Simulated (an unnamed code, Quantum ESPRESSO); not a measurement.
# In2Te2, 2 layers, AA' stacking: the gap along the path at a withheld member of a series

Method. Quantum ESPRESSO 7.5, PBE, GBRV ultrasoft. Cell and atoms are relaxed without a field with a D3(BJ) correction and then held. Sawtooth field with dipole correction, 17 Å of vacuum in the starting cell, Fermi-Dirac smearing of 0.002 Ry; bands along a path at each field. The series steps the field along the normal.

```
field along the normal  gap along the path (eV)
                 0 V/Å                   0.9433
              0.05 V/Å                   0.9419
               0.1 V/Å                   0.9373
               0.2 V/Å                   0.9200
               0.3 V/Å                   0.8926
```

One more run was made and is withheld. What is the gap along the path at 0.4 V/Å?

By hand: The rows at 0.2 V/Å and 0.3 V/Å give a slope of (0.8926 − (0.9200))/(0.3 − (0.2)) = −0.274, so a straight line gives 0.8652 eV. A parabola through these and the row at 0.1 V/Å gives 0.8551 eV.

**The withheld run.** 0.8566 eV. The line misses by +0.0086 and the parabola by −0.0015 eV. The parabola does better.

Caveats: Ions are held; semilocal gaps are too small; in strong fields empty levels can belong to the vacuum; one stacking. Members without a usable value, or on the other side of zero field or charge, are not listed.

Measured cost of this study's runs, whether or not they are used above (PBE, InTe, 8 atoms), all on 4 MPI ranks of Arm Neoverse V1, shared host:

| program | run | k-mesh | cutoff | runs | wall time |
| --- | --- | --- | --- | --- | --- |
| Quantum ESPRESSO's pw.x | SCF | 6×6×1 | 40 Ry | 11 | 2.3 to 5.7 min each |
| Quantum ESPRESSO's pp.x | post-processing | – | – | 11 | 1.3 s each |
| Quantum ESPRESSO's pw.x | bands at fixed density | – | 40 Ry | 11 | 1.9 to 2.1 min each |

Each time is that of one step. Some steps read the files of earlier runs, which need not all be listed here.

[Logs are printed without paths, hosts, clocks, repeated set-up lines and the standing remarks that a program may print on its own settings, such as how far it seeks lower states.]
